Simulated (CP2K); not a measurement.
# Core excitations of malonaldehyde enol

Wanted: line positions and strengths at the O K edge of malonaldehyde enol.

Program: CP2K 2026.2. Level of theory: linear-response TDDFT with core-valence separation, all-electron GAPW. Results are calculated unless marked as measured.

Most raw output is cut from this account.

## Step 1: Starting point

Bond lengths: O1–C2 1.226 Å, C2–C3 1.474 Å, C3–C4 1.335 Å, C4–O5 1.366 Å, C2–H6 1.102 Å, C3–H7 1.083 Å, C4–H8 1.083 Å, O5–H9 0.975 Å. Angles: O1–C2–C3 120.9°, O1–C2–H6 122.3°, C3–C2–H6 116.8°, C2–C3–C4 121.8°, C2–C3–H7 116.2°, C4–C3–H7 122.1°, C3–C4–O5 123.9°, C3–C4–H8 122.5°, O5–C4–H8 113.6°, C4–O5–H9 108.5°.

## Step 2: Relaxing the start structure

The start structure is a rough guess, built from the bonding pattern.

Input file run.inp:

```
&GLOBAL
  PROJECT mol
  RUN_TYPE GEO_OPT
  PRINT_LEVEL LOW
  PREFERRED_DIAG_LIBRARY SCALAPACK
&END GLOBAL
&MOTION
  &GEO_OPT
    OPTIMIZER BFGS
    MAX_ITER 60
    MAX_FORCE 6.0E-4
    MAX_DR 6.0E-3
    RMS_DR 3.0E-3
  &END GEO_OPT
&END MOTION
&FORCE_EVAL
  &DFT
    BASIS_SET_FILE_NAME BASIS_MOLOPT_UZH
    POTENTIAL_FILE_NAME POTENTIAL_UZH
    CHARGE 0
    &MGRID
      CUTOFF 320
      REL_CUTOFF 40
    &END MGRID
    &SCF
      EPS_SCF 1.0E-6
      MAX_SCF 60
    &END SCF
    &XC
      &XC_FUNCTIONAL PBE
      &END XC_FUNCTIONAL
    &END XC
  &END DFT
  &SUBSYS
    &CELL
      ABC 12 12 12
      PERIODIC XYZ
    &END CELL
    &TOPOLOGY
      &CENTER_COORDINATES
      &END CENTER_COORDINATES
    &END TOPOLOGY
    &COORD
      O     2.502800   -0.662800   -0.474900
      C     1.471400   -0.254800    0.047400
      C     0.184700   -0.311200   -0.670100
      C    -0.947700    0.128300   -0.117200
      O    -1.025800    0.661400    1.138400
      H     1.454900    0.168500    1.065000
      H     0.212600   -0.728900   -1.668800
      H    -1.899600    0.092600   -0.633400
      H    -1.953300    0.906900    1.313800
    &END COORD
    &KIND O
      BASIS_SET TZV2P-MOLOPT-PBE-GTH-q6
      POTENTIAL GTH-PBE-q6
    &END KIND
    &KIND C
      BASIS_SET TZV2P-MOLOPT-PBE-GTH-q4
      POTENTIAL GTH-PBE-q4
    &END KIND
    &KIND H
      BASIS_SET TZV2P-MOLOPT-PBE-GTH-q1
      POTENTIAL GTH-PBE-q1
    &END KIND
  &END SUBSYS
&END FORCE_EVAL
```

Started as:

```sh
$ OMP_NUM_THREADS=2 cp2k.psmp -i run.inp -o run.out
```

Run time: 89 s. Hardware: 2 threads of Arm Neoverse V2, shared host; peak memory 0.98 GiB.

The optimisation converged. Bond lengths (Å): O1–C2 1.233, C2–C3 1.456, C3–C4 1.352, C4–O5 1.363, O–H 0.972, C–H 1.089 to 1.113.

## Step 3: O K edge, PBEh(45%), aug-cc-pVDZ

One atom of each bonding pattern is excited: O1 (bonded to C) and O5 (bonded to C and H).

Input file run.inp:

```
&GLOBAL
  PROJECT mol
  RUN_TYPE ENERGY
  PRINT_LEVEL LOW
  PREFERRED_DIAG_LIBRARY SCALAPACK
&END GLOBAL
&FORCE_EVAL
  &DFT
    BASIS_SET_FILE_NAME EMSL_BASIS_SETS
    POTENTIAL_FILE_NAME POTENTIAL
    AUTO_BASIS RI_XAS MEDIUM
    CHARGE 0
    &MGRID
      CUTOFF 300
      REL_CUTOFF 50
      NGRIDS 5
    &END MGRID
    &QS
      METHOD GAPW
    &END QS
    &POISSON
      PERIODIC NONE
      PSOLVER WAVELET
    &END POISSON
    &SCF
      SCF_GUESS ATOMIC
      EPS_SCF 1.0E-07
      MAX_SCF 60
    &END SCF
    &XC
      &XC_FUNCTIONAL
        &HYB_GGA_XC_PBEH
          _BETA 0.45
        &END HYB_GGA_XC_PBEH
      &END XC_FUNCTIONAL
      &HF
        FRACTION 0.45
        &MEMORY
          MAX_MEMORY 3600
        &END MEMORY
      &END HF
    &END XC
    &XAS_TDP
      &DONOR_STATES
        DEFINE_EXCITED BY_INDEX
        ATOM_LIST 1 5
        STATE_TYPES 1s 1s
        N_SEARCH 5
        LOCALIZE
      &END DONOR_STATES
      TAMM_DANCOFF T
      N_EXCITED 30
      GRID O 150 200
      &KERNEL
        RI_REGION 3
        &XC_FUNCTIONAL
          &HYB_GGA_XC_PBEH
            _BETA 0.45
          &END HYB_GGA_XC_PBEH
        &END XC_FUNCTIONAL
        &EXACT_EXCHANGE
          FRACTION 0.45
        &END EXACT_EXCHANGE
      &END KERNEL
    &END XAS_TDP
    &LOCALIZE
    &END LOCALIZE
  &END DFT
  &SUBSYS
    &CELL
      ABC 13 13 13
      PERIODIC NONE
    &END CELL
    &TOPOLOGY
      &CENTER_COORDINATES
      &END CENTER_COORDINATES
    &END TOPOLOGY
    &COORD
      O     2.532887   -0.661593   -0.471126
      C     1.479396   -0.263656    0.031174
      C     0.194867   -0.308037   -0.653930
      C    -0.964111    0.133057   -0.115080
      O    -1.029440    0.675285    1.133709
      H     1.474461    0.157895    1.061598
      H     0.169950   -0.724001   -1.659637
      H    -1.908594    0.077109   -0.661871
      H    -1.949417    0.913943    1.335163
    &END COORD
    &KIND O
      BASIS_SET aug-cc-pVDZ
      POTENTIAL ALL
    &END KIND
    &KIND C
      BASIS_SET aug-cc-pVDZ
      POTENTIAL ALL
    &END KIND
    &KIND H
      BASIS_SET aug-cc-pVDZ
      POTENTIAL ALL
    &END KIND
  &END SUBSYS
&END FORCE_EVAL
```

It took 44 s on 2 threads; peak memory 1.5 GiB; 78 s of CPU time.

151 basis functions. The leading line of an atom is its first one with 35 % of the strongest within 2.5 eV of its lowest line over the strength cut. The first lines with a strength over 0.0015, states within 0.01 eV together:

```
                  atom  energy (eV)  states  strength, one atom
      O1 (bonded to C)       526.02       1              0.0425
                             532.12       1              0.0016
                             533.34       1              0.0024
                             533.62       2              0.0015
                             534.16       1              0.0022
                             534.26       1              0.0023
                             534.36       1              0.0020
O5 (bonded to C and H)       530.48       1              0.0122
                             530.96       1              0.0176
                             533.44       1              0.0070
                             533.80       1              0.0069
                             534.11       1              0.0056
                             534.27       1              0.0218
                             534.96       1              0.0085
```

On this uncorrected scale the thresholds (GW2X ionisation energy less its shift, from the run below) lie at O1 532.7 and O5 534.9 eV; lines above them are discretised continuum.

Broadened with Gaussians of full width 0.5 eV, alike atoms added (oscillator strength per eV; rows of zeros left out):

```csv
E (eV),sum,O1,O5
525.50,0.004,0.004,0.000
525.75,0.036,0.036,0.000
526.00,0.079,0.079,0.000
526.25,0.044,0.044,0.000
526.50,0.006,0.006,0.000
530.00,0.002,0.000,0.002
530.25,0.013,0.000,0.013
530.50,0.026,0.000,0.026
530.75,0.031,0.000,0.031
531.00,0.035,0.001,0.033
531.25,0.014,0.001,0.013
531.50,0.002,0.001,0.001
531.75,0.001,0.001,0.000
532.00,0.003,0.003,0.000
532.25,0.003,0.003,0.000
532.50,0.003,0.003,0.000
532.75,0.003,0.003,0.000
533.00,0.005,0.003,0.002
533.25,0.014,0.005,0.009
533.50,0.023,0.006,0.018
533.75,0.026,0.004,0.022
534.00,0.043,0.007,0.036
534.25,0.063,0.012,0.050
534.50,0.039,0.011,0.028
534.75,0.026,0.008,0.018
535.00,0.028,0.005,0.023
535.25,0.021,0.007,0.014
535.50,0.032,0.017,0.015
535.75,0.041,0.030,0.010
536.00,0.023,0.020,0.004
536.25,0.016,0.007,0.009
536.50,0.024,0.010,0.014
536.75,0.025,0.012,0.014
537.00,0.019,0.006,0.013
537.25,0.012,0.003,0.009
537.50,0.014,0.004,0.010
537.75,0.017,0.004,0.014
538.00,0.013,0.007,0.006
538.25,0.009,0.008,0.001
538.50,0.008,0.007,0.001
538.75,0.016,0.014,0.002
```

## Step 4: GW2X correction, O K edge

Changed: GW2X switched on. The orbitals of the earlier run with this functional and basis are copied in, so most of the SCF is skipped.

Edit run.inp of step 3 so:

```diff
@@ -25,3 +25,3 @@
     &SCF
-      SCF_GUESS ATOMIC
+      SCF_GUESS RESTART
       EPS_SCF 1.0E-07
@@ -64,2 +64,4 @@
       &END KERNEL
+      &GW2X
+      &END GW2X
     &END XAS_TDP
```

Wall time 15 s (2 threads); peak memory 1.5 GiB; 27 s of CPU time.

The closing ENERGY line (-265.647 Ha) differs from the SCF total energy (-266.885 Ha); it is printed after the GW2X step and isn't used here.

Against PBEh(45%) in aug-cc-pVDZ, the leading lines move by +4.67 eV (O1, to 530.69) and +5.29 eV (O5, to 535.77).

| atom | GW2X shift (eV) | core ionisation energy (eV) | leading line (eV) | term value (eV) |
| --- | --- | --- | --- | --- |
| O1 | 4.68 | 537.33 | 530.69 | 6.64 |
| O5 | 5.29 | 540.24 | 535.77 | 4.47 |

## Step 5: Another basis, O K edge

Changed: basis from aug-cc-pVDZ to aug-pc-1.

Edit run.inp of step 3 so:

```diff
@@ -89,3 +89,3 @@
     &KIND O
-      BASIS_SET aug-cc-pVDZ
+      BASIS_SET aug-pc-1
       POTENTIAL ALL
@@ -93,3 +93,3 @@
     &KIND C
-      BASIS_SET aug-cc-pVDZ
+      BASIS_SET aug-pc-1
       POTENTIAL ALL
@@ -97,3 +97,3 @@
     &KIND H
-      BASIS_SET aug-cc-pVDZ
+      BASIS_SET aug-pc-1
       POTENTIAL ALL
```

It took 46 s on 2 threads; peak memory 1.5 GiB.

Against PBEh(45%) in aug-cc-pVDZ, the leading lines move by -0.56 eV (O1, to 525.46) and -0.58 eV (O5, to 529.90).

```
                  atom  energy (eV)  states  strength, one atom
      O1 (bonded to C)       525.46       1              0.0439
                             531.55       1              0.0017
                             532.53       1              0.0021
                             533.17       1              0.0018
O5 (bonded to C and H)       529.90       1              0.0127
                             530.38       1              0.0181
                             532.84       1              0.0069
                             533.18       1              0.0065
```

## Step 6: Full TDDFT, O K edge

Changed: the Tamm–Dancoff approximation dropped. The orbitals of the earlier run with this functional and basis are copied in, so most of the SCF is skipped.

Edit run.inp of step 3 so:

```diff
@@ -25,3 +25,3 @@
     &SCF
-      SCF_GUESS ATOMIC
+      SCF_GUESS RESTART
       EPS_SCF 1.0E-07
@@ -50,3 +50,3 @@
       &END DONOR_STATES
-      TAMM_DANCOFF T
+      TAMM_DANCOFF F
       N_EXCITED 30
```

The job ended after 14 s (2 threads; peak memory 1.5 GiB).

Against PBEh(45%) in aug-cc-pVDZ, the leading lines stay where they were.

## Step 7: The O K edge level by level

```csv
level,exact exchange (%),O1 (eV),O5 (eV)
PBEh(45%),45,526.02,530.48
PBEh(45%) + GW2X,45,530.69,535.77
```

Leading lines.

## Step 8: What came out

| Property | Result |
| --- | --- |
| O 1s ionisation energy, PBEh(45%) + GW2X | O1 537.33 and O5 540.24 eV |
| O K edge, leading lines, PBEh(45%) + GW2X | O1 530.69 eV and O5 535.77 eV |

What this shows: At PBEh(45%) + GW2X the leading lines run from O1 (bonded to C) to O5 (bonded to C and H) over 5.08 eV. Lines are vertical, at one geometry, with no vibrational structure. GW2X ionisation energies and lines can be off by 1 to 2 eV either way, and a good line position may hide errors that cancel. These values hold no scalar relativity, about 0.4 eV for O 1s. Rydberg lines, and the discretised continuum above threshold, depend on the basis and the box.

[Logs are printed without paths, hosts, clocks, repeated set-up lines and the standing remarks that a program may print on its own settings, such as how far it seeks lower states.]

[Hosts, paths, dates, database ids (printed as entryN), source tags and the programs' standing remarks are cut or masked in the printed files.]
